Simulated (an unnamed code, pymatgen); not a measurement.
# CdInH: diffraction from a script

Wanted: positions, intensities and indices of the lines of CdInH. The structure is made up (other elements in a known structure type) and was relaxed with DFT (r2SCAN) in that symmetry; it need not be stable.

Library: pymatgen 2026.9.24; kinematic powder X-ray diffraction, neutral independent atoms without anomalous dispersion, Lorentz-polarisation factor of an unpolarised beam without monochromator.

## Run 1: Cu Kα (mean) X-rays, λ = 1.54184 Å

Contents of run.py:

```python
from pymatgen.analysis.diffraction.xrd import XRDCalculator
from pymatgen.core import Lattice, Structure

s = Structure.from_spacegroup(
    "Pmma", Lattice.orthorhombic(5.20082, 3.12647, 6.95166),
    ["In", "Cd", "H"],
    [[0.25, 0.5, 0.62242],
     [0.25, 0, 0.20081],
     [0, 0, 0]], tol=1e-3)
print(s.composition.formula, "|", len(s), "sites | density %.3f g/cm^3" % s.density)
calc = XRDCalculator(wavelength="CuKa")
pat = calc.get_pattern(s, two_theta_range=(0, 75))
from math import pi
print("  2theta        Q        d        I  hkl")
for tt, d, i, hkls in zip(pat.x, pat.d_hkls, pat.y, pat.hkls):
    if i >= 0.1:
        print(f"{tt:8.3f} {2 * pi / d:8.4f} {d:8.4f} {i:8.2f}  " + " ".join("(" + " ".join(map(str, h["hkl"])) + ")x%d" % h["multiplicity"] for h in hkls))
```

```console
$ python run.py
```

```text
Cd2 In2 H2 | 6 sites | density 6.706 g/cm^3
  2theta        Q        d        I  hkl
  12.734   0.9038   6.9517    18.47  (0 0 1)x2
  21.337   1.5088   4.1644     4.17  (1 0 1)x4
  25.629   1.8077   3.4758    12.95  (0 0 2)x2
  30.944   2.1742   2.8899    69.21  (1 0 2)x4
  31.372   2.2036   2.8514    28.81  (0 1 1)x4
  34.490   2.4162   2.6004    40.76  (2 0 0)x2
  35.918   2.5130   2.5003   100.00  (1 1 1)x8
  36.906   2.5797   2.4356     3.25  (2 0 1)x4
  38.738   2.7031   2.3245    10.25  (0 1 2)x4
  42.602   2.9607   2.1222     4.29  (1 1 2)x8
  42.719   2.9685   2.1166    20.23  (1 0 3)x4
  43.462   3.0176   2.0822     6.57  (2 0 2)x4
  47.311   3.2701   1.9214    17.13  (2 1 1)x8
  48.926   3.3751   1.8616    15.94  (0 1 3)x4
  52.187   3.5848   1.7527     0.30  (1 1 3)x8
  52.666   3.6154   1.7379     1.36  (0 0 4)x2
  52.826   3.6256   1.7330     8.43  (2 1 2)x8
  54.556   3.7353   1.6821     0.30  (3 0 1)x4
  55.770   3.8119   1.6483     3.74  (1 0 4)x4
  59.097   4.0193   1.5632     8.33  (0 2 0)x2
  59.595   4.0501   1.5514    10.11  (3 0 2)x4
  60.725   4.1197   1.5251     0.67  (0 2 1)x4
  60.997   4.1364   1.5190     6.73  (0 1 4)x4
  61.233   4.1508   1.5137    16.13  (2 1 3)x8
  62.722   4.2416   1.4813    18.56  (3 1 1)x8
  63.573   4.2932   1.4635     0.36  (1 2 1)x8
  63.838   4.3092   1.4581     6.46  (1 1 4)x8
  64.489   4.3484   1.4449     1.51  (2 0 4)x4
  65.468   4.4071   1.4257     1.76  (0 2 2)x4
  67.351   4.5192   1.3903     4.28  (0 0 5)x2
  67.387   4.5213   1.3897     1.07  (3 1 2)x8
  67.472   4.5264   1.3881     4.94  (3 0 3)x4
[... 8 lines left out ...]
```

Run time: 1.9 s on 4 threads of AMD EPYC 7B13 (Zen 3), on a shared host, peak memory 0.18 GiB.

40 lines are printed; the strongest is 111 at 35.92° (d = 2.500 Å).

## Run 2: Cu Kα (mean) X-rays, λ = 1.54184 Å

Changes to run.py:

```diff
@@ -6 +6 @@
-    ["In", "Cd", "H"],
+    [{"In": 0.98, "Cd": 0.02}, {"Cd": 0.98, "In": 0.02}, "H"],
```

```console
$ python run.py
```

```text
Cd2 In2 H2 | 6 sites | density 6.706 g/cm^3
  2theta        Q        d        I  hkl
  12.734   0.9038   6.9517    18.44  (0 0 1)x2
  21.337   1.5088   4.1644     4.19  (1 0 1)x4
  25.629   1.8077   3.4758    12.96  (0 0 2)x2
  30.944   2.1742   2.8899    69.19  (1 0 2)x4
  31.372   2.2036   2.8514    28.80  (0 1 1)x4
  34.490   2.4162   2.6004    40.76  (2 0 0)x2
  35.918   2.5130   2.5003   100.00  (1 1 1)x8
  36.906   2.5797   2.4356     3.24  (2 0 1)x4
  38.738   2.7031   2.3245    10.25  (0 1 2)x4
  42.602   2.9607   2.1222     4.28  (1 1 2)x8
  42.719   2.9685   2.1166    20.23  (1 0 3)x4
  43.462   3.0176   2.0822     6.57  (2 0 2)x4
  47.311   3.2701   1.9214    17.12  (2 1 1)x8
  48.926   3.3751   1.8616    15.94  (0 1 3)x4
  52.187   3.5848   1.7527     0.29  (1 1 3)x8
  52.666   3.6154   1.7379     1.36  (0 0 4)x2
  52.826   3.6256   1.7330     8.43  (2 1 2)x8
  54.556   3.7353   1.6821     0.30  (3 0 1)x4
  55.770   3.8119   1.6483     3.74  (1 0 4)x4
  59.097   4.0193   1.5632     8.32  (0 2 0)x2
  59.595   4.0501   1.5514    10.10  (3 0 2)x4
  60.725   4.1197   1.5251     0.67  (0 2 1)x4
  60.997   4.1364   1.5190     6.73  (0 1 4)x4
  61.233   4.1508   1.5137    16.13  (2 1 3)x8
  62.722   4.2416   1.4813    18.56  (3 1 1)x8
  63.573   4.2932   1.4635     0.37  (1 2 1)x8
  63.838   4.3092   1.4581     6.47  (1 1 4)x8
  64.489   4.3484   1.4449     1.51  (2 0 4)x4
  65.468   4.4071   1.4257     1.76  (0 2 2)x4
  67.351   4.5192   1.3903     4.28  (0 0 5)x2
  67.387   4.5213   1.3897     1.07  (3 1 2)x8
  67.472   4.5264   1.3881     4.94  (3 0 3)x4
[... 8 lines left out ...]
```

It took 1.9 s on 4 threads of AMD EPYC 7B13 (Zen 3) (shared host), peak memory 0.18 GiB.

40 lines are printed; the strongest is 111 at 35.92° (d = 2.500 Å), with Cd on site 2 exchanged with In on site 1, x = 0.02.

## Run 3: Cu Kα (mean) X-rays, λ = 1.54184 Å

Changes to run.py:

```diff
@@ -6 +6 @@
-    [{"In": 0.98, "Cd": 0.02}, {"Cd": 0.98, "In": 0.02}, "H"],
+    [{"In": 0.75, "Cd": 0.25}, {"Cd": 0.75, "In": 0.25}, "H"],
```

```console
$ python run.py
```

```text
Cd2 In2 H2 | 6 sites | density 6.706 g/cm^3
  2theta        Q        d        I  hkl
  12.734   0.9038   6.9517    18.04  (0 0 1)x2
  21.337   1.5088   4.1644     4.39  (1 0 1)x4
  25.629   1.8077   3.4758    13.05  (0 0 2)x2
  30.944   2.1742   2.8899    68.96  (1 0 2)x4
  31.372   2.2036   2.8514    28.67  (0 1 1)x4
  34.490   2.4162   2.6004    40.70  (2 0 0)x2
  35.918   2.5130   2.5003   100.00  (1 1 1)x8
  36.906   2.5797   2.4356     3.17  (2 0 1)x4
  38.738   2.7031   2.3245    10.32  (0 1 2)x4
  42.602   2.9607   2.1222     4.14  (1 1 2)x8
  42.719   2.9685   2.1166    20.18  (1 0 3)x4
  43.462   3.0176   2.0822     6.63  (2 0 2)x4
  47.311   3.2701   1.9214    17.04  (2 1 1)x8
  48.926   3.3751   1.8616    15.93  (0 1 3)x4
  52.187   3.5848   1.7527     0.27  (1 1 3)x8
  52.666   3.6154   1.7379     1.33  (0 0 4)x2
  52.826   3.6256   1.7330     8.50  (2 1 2)x8
  54.556   3.7353   1.6821     0.32  (3 0 1)x4
  55.770   3.8119   1.6483     3.78  (1 0 4)x4
  59.097   4.0193   1.5632     8.31  (0 2 0)x2
  59.595   4.0501   1.5514    10.06  (3 0 2)x4
  60.725   4.1197   1.5251     0.65  (0 2 1)x4
  60.997   4.1364   1.5190     6.68  (0 1 4)x4
  61.233   4.1508   1.5137    16.12  (2 1 3)x8
  62.722   4.2416   1.4813    18.57  (3 1 1)x8
  63.573   4.2932   1.4635     0.40  (1 2 1)x8
  63.838   4.3092   1.4581     6.53  (1 1 4)x8
  64.489   4.3484   1.4449     1.47  (2 0 4)x4
  65.468   4.4071   1.4257     1.78  (0 2 2)x4
  67.351   4.5192   1.3903     4.29  (0 0 5)x2
  67.387   4.5213   1.3897     1.02  (3 1 2)x8
  67.472   4.5264   1.3881     4.92  (3 0 3)x4
[... 8 lines left out ...]
```

Run time: 1.6 s on 4 threads of AMD EPYC 7B13 (Zen 3) (shared host), peak memory 0.18 GiB.

40 lines are printed; the strongest is 111 at 35.92° (d = 2.500 Å), with Cd on site 2 exchanged with In on site 1, x = 0.25.

## Run 4: Cu Kα (mean) X-rays, λ = 1.54184 Å

Changes to run.py:

```diff
@@ -6 +6 @@
-    [{"In": 0.75, "Cd": 0.25}, {"Cd": 0.75, "In": 0.25}, "H"],
+    [{"In": 0.6, "Cd": 0.4}, {"Cd": 0.6, "In": 0.4}, "H"],
```

```console
$ python run.py
```

```text
Cd2 In2 H2 | 6 sites | density 6.706 g/cm^3
  2theta        Q        d        I  hkl
  12.734   0.9038   6.9517    17.78  (0 0 1)x2
  21.337   1.5088   4.1644     4.53  (1 0 1)x4
  25.629   1.8077   3.4758    13.11  (0 0 2)x2
  30.944   2.1742   2.8899    68.81  (1 0 2)x4
  31.372   2.2036   2.8514    28.59  (0 1 1)x4
  34.490   2.4162   2.6004    40.67  (2 0 0)x2
  35.918   2.5130   2.5003   100.00  (1 1 1)x8
  36.906   2.5797   2.4356     3.13  (2 0 1)x4
  38.738   2.7031   2.3245    10.37  (0 1 2)x4
  42.602   2.9607   2.1222     4.04  (1 1 2)x8
  42.719   2.9685   2.1166    20.16  (1 0 3)x4
  43.462   3.0176   2.0822     6.66  (2 0 2)x4
  47.311   3.2701   1.9214    16.98  (2 1 1)x8
  48.926   3.3751   1.8616    15.93  (0 1 3)x4
  52.187   3.5848   1.7527     0.25  (1 1 3)x8
  52.666   3.6154   1.7379     1.31  (0 0 4)x2
  52.826   3.6256   1.7330     8.55  (2 1 2)x8
  52.925   3.6319   1.7300     0.10  (2 0 3)x4
  54.556   3.7353   1.6821     0.34  (3 0 1)x4
  55.770   3.8119   1.6483     3.81  (1 0 4)x4
  59.097   4.0193   1.5632     8.31  (0 2 0)x2
  59.595   4.0501   1.5514    10.03  (3 0 2)x4
  60.725   4.1197   1.5251     0.64  (0 2 1)x4
  60.997   4.1364   1.5190     6.65  (0 1 4)x4
  61.233   4.1508   1.5137    16.12  (2 1 3)x8
  62.722   4.2416   1.4813    18.58  (3 1 1)x8
  63.573   4.2932   1.4635     0.42  (1 2 1)x8
  63.838   4.3092   1.4581     6.57  (1 1 4)x8
  64.489   4.3484   1.4449     1.45  (2 0 4)x4
  65.468   4.4071   1.4257     1.80  (0 2 2)x4
  67.351   4.5192   1.3903     4.29  (0 0 5)x2
  67.387   4.5213   1.3897     0.99  (3 1 2)x8
[... 9 lines left out ...]
```

Time and hardware: 1.7 s on 4 threads of AMD EPYC 7B13 (Zen 3), on a shared host, peak memory 0.18 GiB.

41 lines are printed; the strongest is 111 at 35.92° (d = 2.500 Å), with Cd on site 2 exchanged with In on site 1, x = 0.4.

## Run 5: Cu Kα (mean) X-rays, λ = 1.54184 Å

Changes to run.py:

```diff
@@ -6 +6 @@
-    [{"In": 0.6, "Cd": 0.4}, {"Cd": 0.6, "In": 0.4}, "H"],
+    [{"In": 0.5, "Cd": 0.5}, {"Cd": 0.5, "In": 0.5}, "H"],
```

```console
$ python run.py
```

```text
Cd2 In2 H2 | 6 sites | density 6.706 g/cm^3
  2theta        Q        d        I  hkl
  12.734   0.9038   6.9517    17.61  (0 0 1)x2
  21.337   1.5088   4.1644     4.62  (1 0 1)x4
  25.629   1.8077   3.4758    13.15  (0 0 2)x2
  30.944   2.1742   2.8899    68.71  (1 0 2)x4
  31.372   2.2036   2.8514    28.54  (0 1 1)x4
  34.490   2.4162   2.6004    40.65  (2 0 0)x2
  35.918   2.5130   2.5003   100.00  (1 1 1)x8
  36.906   2.5797   2.4356     3.10  (2 0 1)x4
  38.738   2.7031   2.3245    10.40  (0 1 2)x4
  38.864   2.7115   2.3172     0.10  (0 0 3)x2
  42.602   2.9607   2.1222     3.98  (1 1 2)x8
  42.719   2.9685   2.1166    20.14  (1 0 3)x4
  43.462   3.0176   2.0822     6.69  (2 0 2)x4
  47.311   3.2701   1.9214    16.94  (2 1 1)x8
  48.926   3.3751   1.8616    15.93  (0 1 3)x4
  52.187   3.5848   1.7527     0.24  (1 1 3)x8
  52.666   3.6154   1.7379     1.30  (0 0 4)x2
  52.826   3.6256   1.7330     8.58  (2 1 2)x8
  52.925   3.6319   1.7300     0.11  (2 0 3)x4
  54.556   3.7353   1.6821     0.35  (3 0 1)x4
  55.770   3.8119   1.6483     3.83  (1 0 4)x4
  59.097   4.0193   1.5632     8.30  (0 2 0)x2
  59.595   4.0501   1.5514    10.01  (3 0 2)x4
  60.725   4.1197   1.5251     0.63  (0 2 1)x4
  60.997   4.1364   1.5190     6.63  (0 1 4)x4
  61.233   4.1508   1.5137    16.12  (2 1 3)x8
  62.722   4.2416   1.4813    18.58  (3 1 1)x8
  63.573   4.2932   1.4635     0.43  (1 2 1)x8
  63.838   4.3092   1.4581     6.60  (1 1 4)x8
  64.489   4.3484   1.4449     1.43  (2 0 4)x4
  65.468   4.4071   1.4257     1.81  (0 2 2)x4
  67.351   4.5192   1.3903     4.29  (0 0 5)x2
[... 10 lines left out ...]
```

It took 1.7 s on 4 threads of AMD EPYC 7B13 (Zen 3), on a shared host, peak memory 0.18 GiB.

42 lines are printed; the strongest is 111 at 35.92° (d = 2.500 Å), with Cd on site 2 exchanged with In on site 1, x = 0.5.

**Reading.** The cell of run 1 is orthorhombic, Pmma. In the true structure no condition holds for general hkl: the lattice is primitive. Further conditions: hk0: h=2n (conditions on zones mark glide planes, those on rows screw axes). Absences alone leave P2_1ma, Pm2a and Pmma; intensities must choose among them. The listed lines don't settle it: they also obey conditions that the true group lacks (for one, hk0: h+k=2n), since the lines that break them are weak, overlapped or out of range. Groups such as P2_1mn, Pm2_1n, Pmmn, Pm2_1b, P2mb and Pmmb, each with conditions of its own, can't be excluded from this list.

[Logs are printed without paths, hosts, clocks, repeated set-up lines and the standing remarks that a program may print on its own settings, such as how far it seeks lower states.]

[A formula made up here can match a known compound.]
